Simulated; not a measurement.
**linear Ir chain, moments started antiparallel: period, moment and channels by functional**

Wanted: the relaxed geometry and the open channels of the linear Ir chain, moments started antiparallel, by several methods.

Main program and level: unnamed code; DFT PBE, plane waves, PAW; relaxation of a chain's period, in the first sound run; inputs show where later runs differ.

Report form: the programs' logs are mostly left out.

### 1. Starting point

The cell holds 2 atoms: 2 Ir. Cell: a = 7.500 Å, b = 7.500 Å, c = 5.358 Å, α = 90.0°, β = 90.0°, γ = 90.0°. Vacuum lies along a and b. The structure's axis is c.

### 2. The relaxed wire, level PBE, cutoff 420 eV

Band widths follow the bond lengths, so the chain is relaxed first. The atoms and the third cell vector are free; the box across stays fixed as vacuum. Moments are seeded so that a magnetic state can form if it lies lower. A Fermi-Dirac smearing is set since the result may be a metal. The pressure printed is a third of the stress's trace over the whole box, vacuum included; only the stress along the axis is relaxed.

Contents of input.yaml:

```yaml
crystal:
  lattice:
    - [7.5, 0.0, 0.0]
    - [0.0, 7.5, 0.0]
    - [0.0, 0.0, 5.358]
  atoms:
    - { symbol: Ir, position: [0.5, 0.5, 0.0], spin: 1.0 }
    - { symbol: Ir, position: [0.5, 0.5, 0.5], spin: -1.0 }
magnetization:
  spin_polarized: true
kpoints:
  mp_grid: { grid: [1, 1, 15] }
scf:
  occupations: { method: fermi_dirac, width: 0.05 }
hamiltonian:
  xc: pbe
relax:
  cell: { fix: [a, b, alpha, beta, gamma] }
  max_steps: 60
```

Started as:

```bash
$ dft run input.yaml --threads 4 --pin off --max-ram 8192MiB --backend cpu --events-out ev --progress --plain --runs-dir out
```

Run time: 12 s. Hardware: 4 threads of Arm Neoverse V2, shared host; peak memory 0.58 GiB; 41 s of CPU time.

The steps of the relaxation:

| step | energy less that of the first step (eV) | largest force component (eV/Å) | pressure (GPa) | volume (Å³) |
| --- | --- | --- | --- | --- |
| 1 | 0.0000 | 0.0000 | -2.83 | 301.39 |
| 2 | -0.8445 | 0.0000 | -3.19 | 286.69 |
| 3 | -1.5898 | 0.0000 | -2.25 | 272.00 |
| 4 | -1.9452 | 0.0000 | -0.28 | 257.31 |
| 5 | -1.9471 | 0.0000 | -0.01 | 255.83 |
| 6 | -1.9473 | 0.0000 | -0.08 | 256.23 |
| 7* | -1.9435 | 0.0000 | -0.08 | 256.23 |

Relaxation steps marked * repeat the geometry before them on a plane-wave basis chosen anew for their cell, so energy and pressure can jump there.

Forces are held to the 16 operations that the run works with; a distortion that breaks them can't arise in this run.

| cell as run | before | after | change |
| --- | --- | --- | --- |
| c (Å) | 5.358 | 4.555 | -15.0 % |

The relaxed structure:

```xyz
2
Lattice="7.5000 0.0000 0.0000 0.0000 7.5000 0.0000 0.0000 0.0000 4.5551" Properties=species:S:1:pos:R:3
Ir    3.7500    3.7500    0.0000
Ir    3.7500    3.7500    2.2776
```

This step gave:

| Quantity | Value |
| --- | --- |
| energy at zero smearing | -23862.9214 eV |
| cell length along the wire | 4.555 Å |

The cell's length comes to 4.555 Å with no moment. The two atoms stand evenly on a line, so the true period is half of it. That is -15 % against the start, more than a small adjustment.

### 3. Bands of the perfect wire, level PBE, cutoff 420 eV

This step: DFT PBE, plane waves, PAW; channels and complex bands of a perfect chain.

At the relaxed period the Bloch states of the perfect chain are found at each energy: those that move forward count the open channels, and those that decay describe how a disturbance dies away inside the wire itself. An energy step of 0.035 eV is under the 0.039 eV that the program asks for its thermal average at 300 K.

Contents of input.yaml:

```yaml
crystal:
  lattice:
    - [7.5, 0.0, 0.0]
    - [0.0, 7.5, 0.0]
    - [0.0, 0.0, 4.5551241628]
  atoms:
    - { symbol: Ir, position: [0.5, 0.5, 0.0] }
    - { symbol: Ir, position: [0.5, 0.5, 0.5] }
kpoints:
  mp_grid: { grid: [1, 1, 18] }
  band_path: { path: ["Γ", Z], npoints: 60 }
scf:
  occupations: { method: fermi_dirac, width: 0.05 }
hamiltonian:
  xc: pbe
output:
  transmission:
    e_range: [-2, 2]
    de: 0.035
    kmesh: [1, 1]
    reduced_basis: true
    leads: [[0, 0]]
  dos: { projected: true, e_range: [-6, 4] }
  write_potential: true
  write_density: true
  volumetric_format: npy
  elf: true
```

Run time: 16 s. Hardware: 4 threads; peak memory 0.53 GiB; 57 s of CPU time.

This step gave:

```yaml
energy_at_zero_smearing: -23862.9289 eV
channels_at_the_energy_nearest_the_fermi_level_one_spin: 6
conductance_of_the_lead_as_this_run_defines_it: 5.856 G₀
band_gap: 0 eV
```

The open channels of the lead, one spin by energy, zero at the Fermi level:

| energy (eV) | open channels of the lead, one spin |
| --- | --- |
| -2.00 | 4 |
| -1.90 | 4 |
| -1.79 | 4 |
| -1.69 | 4 |
| -1.58 | 4 |
| -1.48 | 6 |
| -1.37 | 6 |
| -1.23 | 6 |
| -1.12 | 6 |
| -1.02 | 6 |
| -0.92 | 6 |
| -0.81 | 6 |
| -0.70 | 6 |
| -0.60 | 6 |
| -0.49 | 6 |
| -0.39 | 6 |
| -0.28 | 6 |
| -0.18 | 6 |
| -0.07 | 6 |
| -0.01 | 6 |
| 0.07 | 6 |
| 0.17 | 4 |
| 0.28 | 4 |
| 0.38 | 4 |
| 0.48 | 4 |
| 0.59 | 4 |
| 0.69 | 4 |
| 0.80 | 4 |
| 0.91 | 4 |
| 1.01 | 3 |
| 1.11 | 3 |
| 1.22 | 3 |
| 1.36 | 3 |
| 1.47 | 3 |
| 1.57 | 3 |
| 1.68 | 3 |
| 1.78 | 3 |
| 1.89 | 3 |
| 1.99 | 3 |

The slowest values at each energy, most degenerate partners merged, listed up to 1.5 1/Å. The Im kz of the slowest decaying states by energy, zero at the Fermi level:

| energy (eV) | decay 1 (Å⁻¹) | decay 2 (Å⁻¹) | decay 3 (Å⁻¹) | decay 4 (Å⁻¹) |
| --- | --- | --- | --- | --- |
| -2.000 | 0.511 | 0.515 | 1.36 | 1.39 |
| -1.790 | 0.391 | 0.396 | 1.34 | 1.37 |
| -1.615 | 0.243 | 0.251 | 1.32 | 1.36 |
| -1.405 | 1.30 | 1.33 | 1.48 | - |
| -1.195 | 1.28 | 1.31 | 1.46 | - |
| -0.985 | 1.26 | 1.29 | 1.45 | - |
| -0.810 | 1.24 | 1.27 | 1.43 | - |
| -0.600 | 1.22 | 1.25 | 1.41 | - |
| -0.390 | 1.20 | 1.23 | 1.39 | - |
| -0.215 | 1.18 | 1.21 | 1.37 | - |
| -0.005 | 1.15 | 1.19 | 1.35 | - |
| 0.205 | 0.236 | 0.236 | 1.13 | 1.16 |
| 0.415 | 0.364 | 0.364 | 1.11 | 1.14 |
| 0.590 | 0.436 | 0.436 | 1.09 | 1.12 |
| 0.800 | 0.504 | 0.504 | 1.06 | 1.09 |
| 1.010 | 0.0481 | 0.558 | 0.558 | 1.04 |
| 1.185 | 0.167 | 0.596 | 0.596 | 1.01 |
| 1.395 | 0.237 | 0.636 | 0.636 | 0.989 |
| 1.605 | 0.287 | 0.670 | 0.670 | 0.962 |
| 1.815 | 0.327 | 0.700 | 0.700 | 0.936 |

Electronic bands along the path, in eV, zero at the Fermi level:

| point | band 13 | band 14 | band 15 | band 16 | band 17 | band 18 | band 19 | band 20 |
| --- | --- | --- | --- | --- | --- | --- | --- | --- |
| Γ | -1.51 | -1.50 | 0.07 | 0.07 | 0.99 | 2.20 | 2.20 | 3.12 |
| halfway | -1.31 | -1.30 | -0.20 | -0.20 | 0.28 | 0.28 | 0.30 | 2.71 |
| Z | -2.10 | -2.10 | -0.78 | -0.78 | -0.78 | -0.78 | -0.69 | -0.69 |

ELF in the ca plane at fractional y = 0.500, with atoms of Ir within 0.2 Å of it. It is the smooth field of the valence electrons, not physical close to the nuclei.

Ten even steps from '0' (0.00) to '9' (0.66), each cell a mean:
```
00000000000000
00000000000000
00000000000000
11000011100001
21111122111112
33222233322223
44344344434434
54444445444444
75454467545446
98655799855579
79755997975599
69855986985598
99655899965589
87454588755458
54454455445445
44444444444444
33333333333333
22211222221122
11101111110111
00000000000000
00000000000000
00000000000000
00000000000000
```
Columns run along c (4.6 Å), rows up along a (7.5 Å). Atoms in or near the plane, at fractional coordinates: Ir at (0.00, 0.50), Ir at (0.50, 0.50).

Valence density in the ca plane at fractional y = 0.500, with atoms of Ir within 0.2 Å of it. It is the smooth field of the valence electrons, not physical close to the nuclei.

Ten even steps from '0' (0.0 e/Å³) to '9' (9.0 e/Å³), each cell a mean:
```
00000000000000
00000000000000
00000000000000
00000000000000
00000000000000
00000000000000
00000000000000
00000000000000
11000011100001
64100256410025
97311489731148
98311599831159
75201367520136
32000123200012
00000000000000
00000000000000
00000000000000
00000000000000
00000000000000
00000000000000
00000000000000
00000000000000
00000000000000
```
Columns run along c (4.6 Å), rows up along a (7.5 Å). Atoms in or near the plane, at fractional coordinates: Ir at (0.00, 0.50), Ir at (0.50, 0.50).

Electrostatic potential energy in the ca plane at fractional y = 0.500, with atoms of Ir within 0.2 Å of it. With pseudopotentials it is smooth inside the atoms' cores, unlike the true potential.

Values in eV, 23 rows by 14 columns, each cell a mean:
```
  3   3   3   3   3   3   3   3   3   3   3   3   3   3
  3   3   3   3   3   3   3   3   3   3   3   3   3   3
  3   3   3   3   3   3   3   3   3   3   3   3   3   3
  3   3   3   3   3   3   3   3   3   3   3   3   3   3
  3   3   3   3   3   3   3   3   3   3   3   3   3   3
  3   3   3   3   3   3   3   3   3   3   3   3   3   3
  1   1   2   2   2   2   1   1   1   2   2   2   2   1
 -5  -3  -1   0   0  -2  -4  -5  -3  -1   0   0  -2  -4
-25 -18  -8  -3  -4 -11 -22 -25 -18  -8  -3  -4 -12 -21
-58 -48 -26 -10 -14 -35 -54 -58 -48 -25 -10 -14 -35 -53
-70 -65 -42 -16 -24 -53 -68 -70 -65 -41 -17 -24 -53 -69
-70 -68 -46 -18 -26 -57 -70 -70 -68 -44 -19 -27 -56 -70
-65 -56 -33 -12 -18 -43 -62 -65 -56 -32 -13 -18 -43 -61
-39 -30 -14  -5  -8 -20 -35 -39 -30 -14  -6  -8 -20 -35
 -9  -7  -3  -1  -1  -4  -8  -9  -7  -3  -1  -1  -4  -8
 -1   0   1   2   2   1   0  -1   0   1   2   1   1   0
  2   2   3   3   3   2   2   2   2   3   3   3   2   2
  3   3   3   3   3   3   3   3   3   3   3   3   3   3
  3   3   3   3   3   3   3   3   3   3   3   3   3   3
  3   3   3   3   3   3   3   3   3   3   3   3   3   3
  3   3   3   3   3   3   3   3   3   3   3   3   3   3
  3   3   3   3   3   3   3   3   3   3   3   3   3   3
  3   3   3   3   3   3   3   3   3   3   3   3   3   3
```
Columns run along c (4.6 Å; values clipped at the 3rd and 97th percentile), rows up along a (7.5 Å). Atoms in or near the plane, at fractional coordinates: Ir at (0.00, 0.50), Ir at (0.50, 0.50).

By hand: the program gives 8.0663 × 10^14 S/m² over the cell's cross-section of 56.25 Å² = 5.625 × 10^-19 m², so one cell conducts 4.537 × 10^-4 S. Divided by G0 = 2e²/h = 7.748 × 10^-5 S this is 5.86 G0, a resistance of 2.20 kΩ.

At the computed energy nearest the Fermi level there are 6 channels a spin, and the thermal average gives 5.86 G₀.

### 4. Relaxing the period

This step: DFT PBEsol, plane waves, PAW; relaxation of a chain's period.

The relaxation is repeated under another functional. PBEsol weakens PBE's gradient terms and usually lands between LDA and PBE.

Contents of input.yaml:

```yaml
crystal:
  lattice:
    - [7.5, 0.0, 0.0]
    - [0.0, 7.5, 0.0]
    - [0.0, 0.0, 5.358]
  atoms:
    - { symbol: Ir, position: [0.5, 0.5, 0.0], spin: 1.0 }
    - { symbol: Ir, position: [0.5, 0.5, 0.5], spin: -1.0 }
magnetization:
  spin_polarized: true
kpoints:
  mp_grid: { grid: [1, 1, 15] }
scf:
  occupations: { method: fermi_dirac, width: 0.05 }
hamiltonian:
  xc: pbesol
relax:
  cell: { fix: [a, b, alpha, beta, gamma] }
  max_steps: 60
```

Run time: 11 s. Hardware: 4 threads; peak memory 0.58 GiB; 40 s of CPU time.

The steps of the relaxation:

| step | energy less that of the first step (eV) | largest force component (eV/Å) | pressure (GPa) | volume (Å³) |
| --- | --- | --- | --- | --- |
| 1 | 0.0000 | 0.0000 | -3.58 | 301.39 |
| 2 | -0.9890 | 0.0000 | -3.56 | 286.69 |
| 3 | -1.8479 | 0.0000 | -2.70 | 272.00 |
| 4 | -2.3377 | 0.0000 | -0.80 | 257.31 |
| 5 | -2.3646 | 0.0000 | 0.03 | 252.88 |
| 6 | -2.3651 | 0.0000 | -0.07 | 253.41 |
| 7* | -2.3619 | 0.0000 | -0.07 | 253.41 |

Relaxation steps marked * repeat the geometry before them on a plane-wave basis chosen anew for their cell, so energy and pressure can jump there.

Forces are held to the 16 operations that the run works with; a distortion that breaks them can't arise in this run.

| cell as run | before | after | change |
| --- | --- | --- | --- |
| c (Å) | 5.358 | 4.505 | -15.9 % |

Final coordinates:

```xyz
2
Lattice="7.5000 0.0000 0.0000 0.0000 7.5000 0.0000 0.0000 0.0000 4.5050" Properties=species:S:1:pos:R:3
Ir    3.7500    3.7500    0.0000
Ir    3.7500    3.7500    2.2525
```

The cell's length comes to 4.505 Å, -1.1 % against the first run, with no moment. The two atoms stand evenly on a line, so the true period is half of it. That is -16 % against the start, more than a small adjustment.

### 5. Bands of the perfect wire, level PBEsol, cutoff 420 eV

This step: DFT PBEsol, plane waves, PAW; channels and complex bands of a perfect chain.

The channels are counted again under PBEsol, at the period that it gave.

Contents of input.yaml:

```yaml
crystal:
  lattice:
    - [7.5, 0.0, 0.0]
    - [0.0, 7.5, 0.0]
    - [0.0, 0.0, 4.505004806]
  atoms:
    - { symbol: Ir, position: [0.5, 0.5, 0.0] }
    - { symbol: Ir, position: [0.5, 0.5, 0.5] }
kpoints:
  mp_grid: { grid: [1, 1, 18] }
  band_path: { path: ["Γ", Z], npoints: 60 }
scf:
  occupations: { method: fermi_dirac, width: 0.05 }
hamiltonian:
  xc: pbesol
output:
  transmission:
    e_range: [-2, 2]
    de: 0.035
    kmesh: [1, 1]
    reduced_basis: true
    leads: [[0, 0]]
  dos: { projected: true, e_range: [-6, 4] }
```

It took 13 s on 4 threads; peak memory 0.52 GiB.

At the computed energy nearest the Fermi level there are 6 channels a spin, and the thermal average gives 5.90 G₀.

### 6. Relaxation of atoms and period, cutoff 500 eV

This step: DFT r2SCAN, plane waves, PAW; relaxation of a chain's period.

The relaxation is repeated under another functional. r2SCAN also reads the kinetic-energy density; it often gives larger moments and wider gaps than PBE, at a higher cost. Against the first PBE run of this kind, the cutoff is 500 eV against 420.

Contents of input.yaml:

```yaml
crystal:
  lattice:
    - [7.5, 0.0, 0.0]
    - [0.0, 7.5, 0.0]
    - [0.0, 0.0, 5.358]
  atoms:
    - { symbol: Ir, position: [0.5, 0.5, 0.0], spin: 1.0 }
    - { symbol: Ir, position: [0.5, 0.5, 0.5], spin: -1.0 }
magnetization:
  spin_polarized: true
kpoints:
  mp_grid: { grid: [1, 1, 15] }
scf:
  occupations: { method: fermi_dirac, width: 0.05 }
hamiltonian:
  xc: r2scan
relax:
  cell: { fix: [a, b, alpha, beta, gamma] }
  max_steps: 60
```

The job ended after 54 s (4 threads; peak memory 1.2 GiB; 3.5 min of CPU time).

Step by step:

| step | energy less that of the first step (eV) | largest force component (eV/Å) | pressure (GPa) | volume (Å³) |
| --- | --- | --- | --- | --- |
| 1 | 0.0000 | 0.0000 | -2.65 | 301.39 |
| 2 | -0.6937 | 0.0000 | -2.41 | 286.69 |
| 3 | -1.2103 | 0.0000 | -1.37 | 272.00 |
| 4 | -1.5717 | 0.0000 | -0.86 | 257.31 |
| 5 | -1.3379 | 0.0000 | 2.84 | 242.62 |
| 6 | -1.6014 | 0.0000 | -0.27 | 254.17 |
| 7 | -1.6032 | 0.0000 | -0.05 | 253.14 |
| 8 | -1.6032 | 0.0000 | -0.07 | 253.23 |
| 9* | -1.6007 | 0.0000 | -0.08 | 253.23 |

Relaxation steps marked * repeat the geometry before them on a plane-wave basis chosen anew for their cell, so energy and pressure can jump there. Relaxation step 5 was tried and not accepted.

The run keeps the 16 symmetry operations that it works with, so distortions that break them were not tested.

| cell as run | before | after | change |
| --- | --- | --- | --- |
| c (Å) | 5.358 | 4.502 | -16.0 % |

The relaxed structure:

```xyz
2
Lattice="7.5000 0.0000 0.0000 0.0000 7.5000 0.0000 0.0000 0.0000 4.5019" Properties=species:S:1:pos:R:3
Ir    3.7500    3.7500    0.0000
Ir    3.7500    3.7500    2.2510
```

The cell's length comes to 4.502 Å, -1.2 % against the first run, with no moment. The two atoms stand evenly on a line, so the true period is half of it. That is -16 % against the start, more than a small adjustment.

The cell shrank by 16.0 % in its periodic edges.

### 7. The wire at its relaxed period, level r2SCAN, cutoff 500 eV

This step: DFT r2SCAN, plane waves, PAW; channels and complex bands of a perfect chain.

The channels are counted again under r2SCAN, at the period that it gave. Its window is narrower, to save time.

Contents of input.yaml:

```yaml
crystal:
  lattice:
    - [7.5, 0.0, 0.0]
    - [0.0, 7.5, 0.0]
    - [0.0, 0.0, 4.5019281002]
  atoms:
    - { symbol: Ir, position: [0.5, 0.5, 0.0] }
    - { symbol: Ir, position: [0.5, 0.5, 0.5] }
kpoints:
  mp_grid: { grid: [1, 1, 18] }
  band_path: { path: ["Γ", Z], npoints: 60 }
scf:
  occupations: { method: fermi_dirac, width: 0.05 }
hamiltonian:
  xc: r2scan
output:
  transmission:
    e_range: [-0.7, 0.7]
    de: 0.035
    kmesh: [1, 1]
    reduced_basis: true
    leads: [[0, 0]]
  dos: { projected: true, e_range: [-6, 4] }
```

The job ended after 18 s (4 threads; peak memory 0.93 GiB; 62 s of CPU time).

Table of open channels of the lead, one spin by energy, zero at the Fermi level:

energy (eV), open channels of the lead, one spin and a bar from the least value:
```
   -0.700       6.00 ##############################
   -0.665       6.00 ##############################
   -0.595       6.00 ##############################
   -0.560       6.00 ##############################
   -0.490       6.00 ##############################
   -0.455       6.00 ##############################
   -0.420       6.00 ##############################
   -0.350       6.00 ##############################
   -0.315       6.00 ##############################
   -0.280       6.00 ##############################
   -0.210       6.00 ##############################
   -0.175       6.00 ##############################
   -0.105       6.00 ##############################
   -0.070       6.00 ##############################
   -0.035       6.00 ##############################
    0.000       6.00 ##############################
    0.035       6.00 ##############################
    0.070       4.00 
    0.105       4.00 
    0.175       4.00 
    0.210       4.00 
    0.280       4.00 
    0.315       4.00 
    0.350       4.00 
    0.420       4.00 
    0.455       4.00 
    0.490       4.00 
    0.560       4.00 
    0.595       4.00 
    0.665       4.00 
    0.700       4.00
```

At the computed energy nearest the Fermi level there are 6 channels a spin, and the thermal average gives 5.84 G₀.

### 8. Relaxing the period

This step: DFT RPBE, plane waves, PAW; relaxation of a chain's period.

The relaxation is repeated under another functional. RPBE strengthens the exchange enhancement and tends to longer, weaker bonds than PBE.

Contents of input.yaml:

```yaml
crystal:
  lattice:
    - [7.5, 0.0, 0.0]
    - [0.0, 7.5, 0.0]
    - [0.0, 0.0, 5.358]
  atoms:
    - { symbol: Ir, position: [0.5, 0.5, 0.0], spin: 1.0 }
    - { symbol: Ir, position: [0.5, 0.5, 0.5], spin: -1.0 }
magnetization:
  spin_polarized: true
kpoints:
  mp_grid: { grid: [1, 1, 15] }
scf:
  occupations: { method: fermi_dirac, width: 0.05 }
hamiltonian:
  xc: rpbe
relax:
  cell: { fix: [a, b, alpha, beta, gamma] }
  max_steps: 60
```

The job ended after 12 s (4 threads; peak memory 0.57 GiB; 42 s of CPU time).

Relaxation path:

| step | energy less that of the first step (eV) | largest force component (eV/Å) | pressure (GPa) | volume (Å³) |
| --- | --- | --- | --- | --- |
| 1 | 0.0000 | 0.0000 | -2.49 | 301.39 |
| 2 | -0.7273 | 0.0000 | -2.98 | 286.65 |
| 3 | -1.4103 | 0.0000 | -2.02 | 271.96 |
| 4 | -1.6970 | 0.0000 | -0.02 | 257.27 |
| 5 | -1.6972 | 0.0000 | -0.11 | 257.75 |
| 6 | -1.6972 | 0.0000 | -0.09 | 257.63 |
| 7* | -1.6929 | 0.0000 | -0.09 | 257.63 |

Relaxation steps marked * repeat the geometry before them on a plane-wave basis chosen anew for their cell, so energy and pressure can jump there.

Forces are held to the 16 operations that the run works with; a distortion that breaks them can't arise in this run.

| cell as run | before | after | change |
| --- | --- | --- | --- |
| c (Å) | 5.358 | 4.580 | -14.5 % |

The relaxed structure:

```xyz
2
Lattice="7.5000 0.0000 0.0000 0.0000 7.5000 0.0000 0.0000 0.0000 4.5801" Properties=species:S:1:pos:R:3
Ir    3.7500    3.7500    0.0000
Ir    3.7500    3.7500    2.2901
```

The cell's length comes to 4.580 Å, +0.5 % against the first run, with no moment. The two atoms stand evenly on a line, so the true period is half of it. That is -15 % against the start, more than a small adjustment.

(Part 1 of 2 ends here.)

[Logs are printed without paths, hosts, clocks, repeated set-up lines and the standing remarks that a program may print on its own settings, such as how far it seeks lower states.]

[Hosts, paths, dates, database ids (printed as entryN), source tags and the programs' standing remarks are cut or masked in the printed files.]
